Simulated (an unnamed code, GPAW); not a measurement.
**1T-MgBr2 bilayer, AA: work function by functional and basis**

Aim: the work function of both faces of 1T-MgBr2 bilayer, AA, and its spread over functionals and bases. Where a layer proves gapped, the work function hangs on where the smearing puts the Fermi level, and the band edges take its place.

Program: GPAW 26.7.0 and the unnamed code. Level of theory: unnamed-code plane waves; layer without images along its normal, relaxation of atoms and in-plane cell, with D3(BJ) dispersion; PAW set soft_1, in the first sound run; inputs show where later runs differ. Results are calculated unless marked as measured.

## (1) Starting point

The cell holds 6 atoms: 4 Br and 2 Mg. Cell: a = 3.880 Å, b = 3.880 Å, c = 24.152 Å, α = 90.0°, β = 90.0°, γ = 120.0°. Regions: layer 1: 1T-MgBr2, 3 atoms (2 Br and 1 Mg); layer 2: 1T-MgBr2, 3 atoms (2 Br and 1 Mg). Vacuum lies along c.

## (2) Relaxation

The atoms are relaxed first, since the surface dipole, and with it the work function, follows the positions of the outer layers.

Contents of input.yaml:

```yaml
crystal:
  lattice:
    - [3.88, 0.0, 0.0]
    - [-1.94, 3.3601785667, 0.0]
    - [0.0, 0.0, 24.1524247274]
  atoms:
    - { symbol: Br, position: [0.6666666667, 0.3333333333, 0.3312296836] }
    - { symbol: Mg, position: [0.0, 0.0, 0.3824918734] }
    - { symbol: Br, position: [0.3333333333, 0.6666666667, 0.4337540633] }
    - { symbol: Br, position: [0.6666666667, 0.3333333333, 0.5662459367] }
    - { symbol: Mg, position: [0.0, 0.0, 0.6175081266] }
    - { symbol: Br, position: [0.3333333333, 0.6666666667, 0.6687703164] }
  periodic: [true, true, false]
kpoints:
  mp_grid: { grid: [9, 9, 1] }
hamiltonian:
  xc: pbe
  dispersion: d3bj
  pseudopotentials: { kind: paw, paw: { folder: soft_1 } }
scf:
  occupations: { method: fermi_dirac, width: 0.05 }
relax:
  f_tol: 0.01
  max_steps: 90
  cell: {}
```

Command:

```bash
dft run input.yaml --threads 4 --pin off --max-ram 8192MiB --backend cpu --events-out ev --progress --plain --runs-dir out
```

Numbers of over 12 decimals in the logs are rounded to 6 here.

Log:

```text
Warning: crystal.periodic: the lattice vector that does not repeat stood 0.000° off the slab's normal, 24.152 Å along it as the deck builds it. The run solves the slab on a vector along the normal, 40.105 Å long, with every atom where it was (on the deck's vector they left 16.00 Å outside them, and the widest stretch free of ions among them is 3.20 Å). A fractional position that the run reports is one of the run's ce [...]
crystal.periodic: the lattice vector that does not repeat stood 0.000° off the slab's normal, 24.152 Å along it as the deck builds it. The run solves the slab on a vector along the normal, 40.105 Å long, with every atom where it was (on the deck's vector they left 16.00 Å outside them, and the widest stretch free of ions among them is 3.20 Å). A fractional position that the run reports is one of the run's cell, which [...]
Engine: dft, x86_64-unknown-linux-gnu
Pseudopotentials: kind: paw
Pseudopotential: Br, paw, valence charge 7, recommended cutoff 420 eV (normal), soft_1/Br.paw
Pseudopotential: Mg, paw, valence charge 10, recommended cutoff 420 eV (normal), soft_1/Mg.paw
Functional definition: PBE
  parameter kappa = 0.804
  parameter beta = 0.066725
  exchange = pbe_x(kappa = kappa, mu = beta*pi^2/3)
  correlation = pbe_c(beta = beta)
Crystal: 6 atoms, lattice volume = 522.867 Å³
Basis set: ecut = 420 eV, 10335 PW (Γ), exchange–correlation on 54×54×540 points (8 copies of the dense FFT grid, shifted against one another)
Bands: 30, of which v1, the nominal top of the filled ones, is band 24 counted from 1 (23 counted from 0)
Symmetry: 12 space group operations
Space group: P-3m1 (ITA 164), of the structure as read, at distance tolerance 8.1e-5 Å
k-points: 12 of 81
Non-local potential: Br, projectors of the file, l = 0: 2, l = 1: 2, l = 2: 2
Non-local potential: Mg, projectors of the file, l = 0: 3, l = 1: 2, l = 2: 1
PAW form: soft (Blöchl's): semilocal exchange-correlation on the pseudo side does not see the compensation charge
PAW one-centre angular grid: Br, 110 points (default); XC on 64 Gauss nodes
PAW one-centre angular grid: Mg, 110 points (default); XC on 64 Gauss nodes
Initial density: superposition of atomic densities (neutral atoms: chi_scale 0, normalization atom)
Initial wavefunctions: pseudopotential atomic-orbital guess
Functional: x = pbe(κ = 0.804, μ = 0.219515), c = pbe(β = 0.066725)
SCF iter   1: F=—  HF=-14990.275878 eV  |F-HF|=—  |Δ(HF+E_count)|=         —  Δρ=1.35e-2  dr2=1.50e0  ethr=3.10e-3  ⟨swp⟩=18.1  Hψ=2851  notcnv=0
preconditioner: auto → Resta (q_TF=auto, 1.832 Å⁻¹)  ε∞=1.6  [insulator: Δε(μ)=5.023 eV  Ē_g=12.131 eV  σ=0.050 eV  W_gap=1.00  n_scr=22 (ndim 8)  ℏωp=9.2 eV  f_vac=0.701  D(μ)=0.00/eV (n_scr^D=0)  ε∞_Penn≈1.6  vacuum switching on, ρ_ref=1.1e-2 e/Å³]
SCF iter   2: F=—  HF=-14989.857714 eV  |F-HF|=—  |Δ(HF+E_count)|=   4.18e-1  Δρ=5.62e-3  dr2=1.66e-1  ethr=3.10e-3  ⟨swp⟩=3.1  Hψ=735  notcnv=0  defer=20
SCF iter   3: F=—  HF=-14989.852410 eV  |F-HF|=—  |Δ(HF+E_count)|=   5.30e-3  Δρ=1.73e-3  dr2=1.24e-2  ethr=3.45e-4  ⟨swp⟩=3.5  Hψ=660  notcnv=0  defer=21
SCF iter   4: F=—  HF=-14989.857213 eV  |F-HF|=—  |Δ(HF+E_count)|=   4.80e-3  Δρ=2.09e-4  dr2=3.03e-4  ethr=2.59e-5  ⟨swp⟩=2.9  Hψ=777  notcnv=0  defer=21
SCF iter   5: F=—  HF=-14989.857239 eV  |F-HF|=—  |Δ(HF+E_count)|=   2.60e-5  Δρ=7.19e-5  dr2=5.77e-5  ethr=6.32e-7  ⟨swp⟩=2.7  Hψ=600  notcnv=0  defer=21
SCF iter   6: F=—  HF=-14989.857259 eV  |F-HF|=—  |Δ(HF+E_count)|=   1.94e-5  Δρ=2.12e-5  dr2=8.14e-6  ethr=1.20e-7  ⟨swp⟩=2.9  Hψ=597  notcnv=0  defer=21
SCF iter   7: F=—  HF=-14989.857259 eV  |F-HF|=—  |Δ(HF+E_count)|=   2.47e-9  Δρ=7.30e-6  dr2=5.30e-7  ethr=1.70e-8  ⟨swp⟩=2.4  Hψ=548  notcnv=0  defer=21
SCF iter   8: F=-14989.857259 eV  HF=-14989.857259 eV  |F-HF|=1.09e-8  |Δ(HF+E_count)|=   1.30e-8  Δρ=1.71e-6  dr2=1.92e-8  ethr=2.08e-10  ⟨swp⟩=7.0  Hψ=1712  notcnv=0
SCF 1 converged in 8 iterations: F = -14989.857259 eV  dr2 = 1.92e-8
  greatest PAW one-centre occupation: 1.000 electrons in one spin orbital (limit 2), on the Mg atom at site 4 (counted from 0), in its partial waves of l = 0
relax step   1: F+E_penalty+E_count = -14989.85725870 eV  Δ(F+E_penalty+E_count) = +0.000e0 eV  max|allowed force component| = 1.807e0 eV/Å  Δτ_max = 0.0000 Å  P = +6.481 N/m  Ω = 522.867 Å³  fix = [c, alpha, beta]  reactions: c +0.000 N/m  (8 SCF iters, dr2 threshold 1.00e-7 eV, accepted)
Crystal: 6 atoms, lattice volume = 524.440 Å³
Basis set: ecut = 420 eV, 10359 PW (Γ), exchange–correlation on 54×54×540 points (8 copies of the dense FFT grid, shifted against one another)
Initial density: handed on by an earlier stage of this run
Initial wavefunctions: those handed on with the density
iter 1 solved again at ethr=2.63e-4 eV; its pass at ethr=3.10e-3 eV (dr2=1.26e-1 eV) is discarded
SCF iter   1: F=—  HF=-14990.663727 eV  |F-HF|=—  |Δ(HF+E_count)|=         —  Δρ=3.33e-3  dr2=1.14e-1  ethr=2.63e-4  ⟨swp⟩=2.7  Hψ=2635  notcnv=0
preconditioner: auto → Resta (q_TF=auto, 1.832 Å⁻¹)  ε∞=1.6  [insulator: Δε(μ)=4.457 eV  Ē_g=11.416 eV  σ=0.050 eV  W_gap=1.00  n_scr=22 (ndim 8)  ℏωp=9.2 eV  f_vac=0.695  D(μ)=0.00/eV (n_scr^D=0)  ε∞_Penn≈1.6  vacuum switching on, ρ_ref=9.5e-3 e/Å³]
SCF iter   2: F=—  HF=-14990.634369 eV  |F-HF|=—  |Δ(HF+E_count)|=   2.94e-2  Δρ=1.47e-3  dr2=9.58e-3  ethr=2.38e-4  ⟨swp⟩=3.3  Hψ=611  notcnv=0
SCF iter   3: F=—  HF=-14990.633513 eV  |F-HF|=—  |Δ(HF+E_count)|=   8.56e-4  Δρ=5.87e-4  dr2=1.60e-3  ethr=2.00e-5  ⟨swp⟩=2.5  Hψ=571  notcnv=0  defer=1
SCF iter   4: F=—  HF=-14990.633667 eV  |F-HF|=—  |Δ(HF+E_count)|=   1.54e-4  Δρ=1.08e-4  dr2=1.99e-4  ethr=3.33e-6  ⟨swp⟩=3.0  Hψ=596  notcnv=0  defer=1
SCF iter   5: F=—  HF=-14990.633645 eV  |F-HF|=—  |Δ(HF+E_count)|=   2.22e-5  Δρ=4.47e-5  dr2=1.54e-5  ethr=4.14e-7  ⟨swp⟩=2.8  Hψ=546  notcnv=0  defer=1
SCF iter   6: F=—  HF=-14990.633649 eV  |F-HF|=—  |Δ(HF+E_count)|=   4.00e-6  Δρ=1.12e-5  dr2=6.10e-7  ethr=3.21e-8  ⟨swp⟩=2.8  Hψ=600  notcnv=0  defer=1
SCF iter   7: F=-14990.633650 eV  HF=-14990.633650 eV  |F-HF|=4.31e-9  |Δ(HF+E_count)|=   4.24e-7  Δρ=1.40e-6  dr2=1.50e-8  ethr=1.25e-9  ⟨swp⟩=6.0  Hψ=1546  notcnv=0
SCF 2 converged in 7 iterations: F = -14990.633650 eV  dr2 = 1.50e-8
relax step   2: F+E_penalty+E_count = -14990.63364951 eV  Δ(F+E_penalty+E_count) = -7.764e-1 eV  max|allowed force component| = 3.296e-1 eV/Å  Δτ_max = 0.1999 Å  P = +0.006 N/m  Ω = 524.440 Å³  energy of the carried Pulay correction = -2.389e-5 eV  fix = [c, alpha, beta]  reactions: c +0.000 N/m  (7 SCF iters, dr2 threshold 6.00e-7 eV, accepted)
Crystal: 6 atoms, lattice volume = 521.091 Å³
Basis set: ecut = 420 eV, 10299 PW (Γ), exchange–correlation on 54×54×540 points (8 copies of the dense FFT grid, shifted against one another)
iter 1 solved again at ethr=1.18e-4 eV; its pass at ethr=3.10e-3 eV (dr2=5.65e-2 eV) is discarded
SCF iter   1: F=—  HF=-14990.704109 eV  |F-HF|=—  |Δ(HF+E_count)|=         —  Δρ=3.09e-3  dr2=5.37e-2  ethr=1.18e-4  ⟨swp⟩=2.3  Hψ=2673  notcnv=0
preconditioner: auto → Resta (q_TF=auto, 1.833 Å⁻¹)  ε∞=1.7  [insulator: Δε(μ)=4.552 eV  Ē_g=11.303 eV  σ=0.050 eV  W_gap=1.00  n_scr=22 (ndim 8)  ℏωp=9.2 eV  f_vac=0.685  D(μ)=0.00/eV (n_scr^D=0)  ε∞_Penn≈1.7  vacuum switching on, ρ_ref=9.3e-3 e/Å³]
SCF iter   2: F=—  HF=-14990.704300 eV  |F-HF|=—  |Δ(HF+E_count)|=   1.91e-4  Δρ=1.48e-3  dr2=9.30e-3  ethr=1.12e-4  ⟨swp⟩=2.8  Hψ=554  notcnv=0
SCF iter   3: F=—  HF=-14990.707084 eV  |F-HF|=—  |Δ(HF+E_count)|=   2.78e-3  Δρ=6.86e-4  dr2=2.97e-3  ethr=1.94e-5  ⟨swp⟩=2.6  Hψ=612  notcnv=0
SCF iter   4: F=—  HF=-14990.707532 eV  |F-HF|=—  |Δ(HF+E_count)|=   4.48e-4  Δρ=1.11e-4  dr2=9.92e-5  ethr=6.19e-6  ⟨swp⟩=2.8  Hψ=615  notcnv=0
SCF iter   5: F=—  HF=-14990.707535 eV  |F-HF|=—  |Δ(HF+E_count)|=   2.62e-6  Δρ=4.67e-5  dr2=6.27e-6  ethr=2.07e-7  ⟨swp⟩=3.1  Hψ=652  notcnv=0
SCF iter   6: F=-14990.707540 eV  HF=-14990.707540 eV  |F-HF|=8.46e-8  |Δ(HF+E_count)|=   5.16e-6  Δρ=1.00e-5  dr2=4.19e-7  ethr=1.25e-9  ⟨swp⟩=4.9  Hψ=1985  notcnv=0
SCF 3 converged in 6 iterations: F = -14990.707540 eV  dr2 = 4.19e-7
relax step   3: F+E_penalty+E_count = -14990.70753988 eV  Δ(F+E_penalty+E_count) = -7.389e-2 eV  max|allowed force component| = 1.476e-1 eV/Å  Δτ_max = 0.2000 Å  P = -0.917 N/m  Ω = 521.091 Å³  energy of the carried Pulay correction = +2.706e-5 eV  fix = [c, alpha, beta]  reactions: c -0.000 N/m  (6 SCF iters, dr2 threshold 6.00e-7 eV, accepted)
[...]
relax step   4: F+E_penalty+E_count = -14990.72800175 eV  Δ(F+E_penalty+E_count) = -2.046e-2 eV  max|allowed force component| = 1.006e-1 eV/Å  Δτ_max = 0.1141 Å  P = -0.714 N/m  Ω = 516.952 Å³  energy of the carried Pulay correction = +9.048e-5 eV  fix = [c, alpha, beta]  reactions: c -0.000 N/m  (7 SCF iters, dr2 threshold 6.00e-7 eV, accepted)
[...]
relax step   5: F+E_penalty+E_count = -14990.73640095 eV  Δ(F+E_penalty+E_count) = -8.399e-3 eV  max|allowed force component| = 1.212e-2 eV/Å  Δτ_max = 0.0507 Å  P = -0.106 N/m  Ω = 508.433 Å³  energy of the carried Pulay correction = +2.226e-4 eV  fix = [c, alpha, beta]  reactions: c -0.000 N/m  (6 SCF iters, dr2 threshold 6.00e-7 eV, accepted)
[...]
relax step   6: F+E_penalty+E_count = -14990.73675325 eV  Δ(F+E_penalty+E_count) = -3.523e-4 eV  max|allowed force component| = 7.491e-3 eV/Å  Δτ_max = 0.0155 Å  P = +0.005 N/m  Ω = 507.534 Å³  energy of the carried Pulay correction = +2.367e-4 eV  fix = [c, alpha, beta]  reactions: c +0.000 N/m  (7 SCF iters, dr2 threshold 9.18e-9 eV, accepted)
Initial wavefunctions: pseudopotential atomic-orbital guess (no wavefunctions were taken with the density)
iter 1 solved again at ethr=9.79e-7 eV; its pass at ethr=3.10e-3 eV (dr2=4.70e-4 eV) is discarded
SCF iter   1: F=—  HF=-14990.736522 eV  |F-HF|=—  |Δ(HF+E_count)|=         —  Δρ=8.62e-6  dr2=4.48e-8  ethr=9.79e-7  ⟨swp⟩=5.2  Hψ=4242  notcnv=0
eigensolver tolerance schedule: the retry pair's looser diagonalisation over-reported the residual by 10494.95 of it (diagonalisation noise at an unbounded share of the residual, at the tolerance the schedule requests for it); recorded, not acted on — ethr = c·dr2/N_el stays at c = 1.0e-1
preconditioner: auto → Resta (q_TF=auto, 1.842 Å⁻¹)  ε∞=1.7  [insulator: Δε(μ)=4.686 eV  Ē_g=11.328 eV  σ=0.050 eV  W_gap=1.00  n_scr=22 (ndim 8)  ℏωp=9.3 eV  f_vac=0.677  D(μ)=0.00/eV (n_scr^D=0)  ε∞_Penn≈1.7  vacuum switching on, ρ_ref=9.3e-3 e/Å³]
SCF iter   2: F=—  HF=-14990.736532 eV  |F-HF|=—  |Δ(HF+E_count)|=   9.83e-6  Δρ=4.30e-6  dr2=1.23e-8  ethr=9.32e-11  ⟨swp⟩=5.3  Hψ=1336  notcnv=0
SCF iter   3: F=—  HF=-14990.736532 eV  |F-HF|=—  |Δ(HF+E_count)|=   7.20e-8  Δρ=7.86e-7  dr2=1.82e-9  ethr=2.57e-11  ⟨swp⟩=2.1  Hψ=649  notcnv=0
SCF iter   4: F=—  HF=-14990.736532 eV  |F-HF|=—  |Δ(HF+E_count)|=   1.10e-9  Δρ=2.68e-7  dr2=1.48e-10  ethr=3.79e-12  ⟨swp⟩=3.7  Hψ=741  notcnv=0
SCF iter   5: F=—  HF=-14990.736532 eV  |F-HF|=—  |Δ(HF+E_count)|=  4.69e-10  Δρ=5.65e-8  dr2=4.14e-11  ethr=1.00e-12  ⟨swp⟩=2.7  Hψ=678  notcnv=0
SCF iter   6: F=-14990.736532 eV  HF=-14990.736532 eV  |F-HF|=5.28e-11  |Δ(HF+E_count)|=  1.06e-10  Δρ=2.38e-8  dr2=2.03e-12  ethr=1.00e-12  ⟨swp⟩=8.8  Hψ=2022  notcnv=0
SCF 7 converged in 6 iterations: F = -14990.736532 eV  dr2 = 2.03e-12
relax step   7: F+E_penalty+E_count = -14990.73653188 eV  Δ(F+E_penalty+E_count) = +2.214e-4 eV  max|allowed force component| = 7.530e-3 eV/Å  Δτ_max = 0.0000 Å  P = +0.005 N/m  Ω = 507.534 Å³  fix = [c, alpha, beta]  reactions: c +0.000 N/m  stress off target by 4.57e-3 N/m on what of the cell is left free  SCF on the basis re-selected at this cell (its energy is not comparable with the rows above)  (6 SCF iters)
basis re-selected at this cell: Δ(F+E_penalty+E_count) = +2.214e-4 eV, ΔP = -0.000 N/m vs the last step (what re-selecting the basis moved, of the pressure what is left beyond the Pulay correction that the steps carried, after the strain that the cell walked since its last selection, with what the two solves' SCF thresholds leave and, on support functions, any second-order correction that the steps lacked; it is no m [...]
SCF converged after 6 iterations
Free energy (F): -14990.736532 eV
Harris-Foulkes:  -14990.736532 eV  (|F-HF|=5.28e-11)
Internal energy: -14990.736532 eV  (E = F + TS)
E sigma→0 (E₀):  -14990.736532 eV
Fermi energy:    -4.929017 eV
--- Per-component energies (eV) ---
  E_band       = -1279.105305
  E_kinetic    = 670.526790
  E_local      = -105675.645704  (includes V_loc(G=0)·N_el)
  E_nonlocal   = 596.080743
  E_hartree    = 51873.589083
  E_xc         = -842.958595
  E_vxc        = -506.853468  (∫ρ·V_xc dr)
  E_paw        = -9857.986234  (= ΣΔE_a)
  E_vpaw       = -110.391358  (= ΣTr[D̂ρ^β])
  E_aug_tail   = -0.000332  (compensation charges beyond the density's cutoff)
  E_ewald      = 48247.021574
  E_disp       = -1.363856  (pairwise vdW)
  E_smearing   = -0.000000  (= −TS)
  E_closure    = 0.000000  (closes the sum)
  Σ components = -14990.736532   (vs F -14990.736532, Δ=0.00e0)
--- Forces (eV/Å), atoms counted from 1 ---
  atom   1  Br     0.00000000    -0.00000000    -0.00753041
  atom   2  Mg    -0.00000000    -0.00000000    -0.00089355
  atom   3  Br     0.00000000     0.00000000     0.00443612
  atom   4  Br     0.00000000    -0.00000000    -0.00443612
  atom   5  Mg     0.00000000     0.00000000     0.00089355
  atom   6  Br     0.00000000     0.00000000     0.00753041
  max |Σ_I F_I| component: 3.61e-20 eV/Å
--- 2D stress c σ (N/m, compression-positive) ---
        0.004571      -0.000000       0.000000
       -0.000000       0.004571       0.000000
        0.000000       0.000000       0.000000
  P = ½ c Tr σ = 0.0046 N/m
--- Relaxed structure (6 steps of the walk, 6 accepted, 1 SCFs on fresh bases) ---
  F+E_penalty+E_count = -14990.73653188 eV   max|allowed force component| = 7.530e-3 eV/Å   (the final SCF, on the basis selected at the relaxed cell)
  cell:  # Å, volume = 507.5336 Å³
    - [3.822686, 0, 0]
    - [-1.911343, 3.310543, 0]
    - [0, 0, 40.104849]
  atoms:
    - { symbol: Br, position: [0.666667, 0.333333, 0.185038] }
    - { symbol: Mg, position: [-2.8812088312749398e-18, 0, 0.222817] }
    - { symbol: Br, position: [0.333333, 0.666667, 0.260480] }
    - { symbol: Br, position: [0.666667, 0.333333, 0.341752] }
    - { symbol: Mg, position: [2.8812088312749394e-18, 0, 0.379415] }
    - { symbol: Br, position: [0.333333, 0.666667, 0.417194] }
```

Elapsed: 18 s, on 4 threads of Intel Xeon Platinum 8375C at 2.90GHz (Ice Lake), shared host; peak memory 0.88 GiB; 65 s of CPU time.

The steps of the relaxation:

```csv
step,energy less that of the first step (eV),largest force component (eV/Å),volume (Å³)
1,0.0000,1.8066,522.87
2,-0.7764,0.3296,524.44
3,-0.8503,0.1476,521.09
4,-0.8707,0.1006,516.95
5,-0.8791,0.0121,508.43
6,-0.8795,0.0075,507.53
7*,-0.8793,0.0075,507.53
```

Relaxation steps marked * repeat the geometry before them on a plane-wave basis chosen anew for their cell, so energy and pressure can jump there.

Forces are held to the 12 operations that the run works with; a distortion that breaks them can't arise in this run.

```csv
cell as run,before,after,change
a (Å),3.880,3.823,-1.5 %
b (Å),3.880,3.823,-1.5 %
```

The atoms that moved most (Å, along periodic axes as changes of fractional coordinates times the final cell, across vacuum about the mean position):

```csv
atom,dx,dy,dz,length
Br1,0.000,0.000,-0.579,0.579
Br6,0.000,0.000,0.579,0.579
Mg5,0.000,0.000,0.302,0.302
Mg2,0.000,0.000,-0.302,0.302
Br3,0.000,0.000,-0.030,0.030
Br4,0.000,0.000,0.030,0.030
```

The relaxed structure:

```xyz
6
Lattice="3.8227 0.0000 0.0000 -1.9113 3.3105 0.0000 0.0000 0.0000 40.1048" Properties=species:S:1:pos:R:3
Br    1.9113    1.1035    7.4209
Mg    0.0000    0.0000    8.9360
Br    0.0000    2.2070   10.4465
Br    1.9113    1.1035   13.7059
Mg    0.0000    0.0000   15.2164
Br    0.0000    2.2070   16.7315
```

Numbers from this step:

```yaml
free_energy: -14990.7365 eV
gap_by_band_count: 4.686 eV
symmetry_operations: 12
```

The relaxation lowered the energy of the cell by 0.879 eV.

[end of part 1 of 3]

[Logs are printed without paths, hosts, clocks, repeated set-up lines and the standing remarks that a program may print on its own settings, such as how far it seeks lower states.]

[Hosts, paths, dates, database ids (printed as entryN), source tags and the programs' standing remarks are cut or masked in the printed files.]
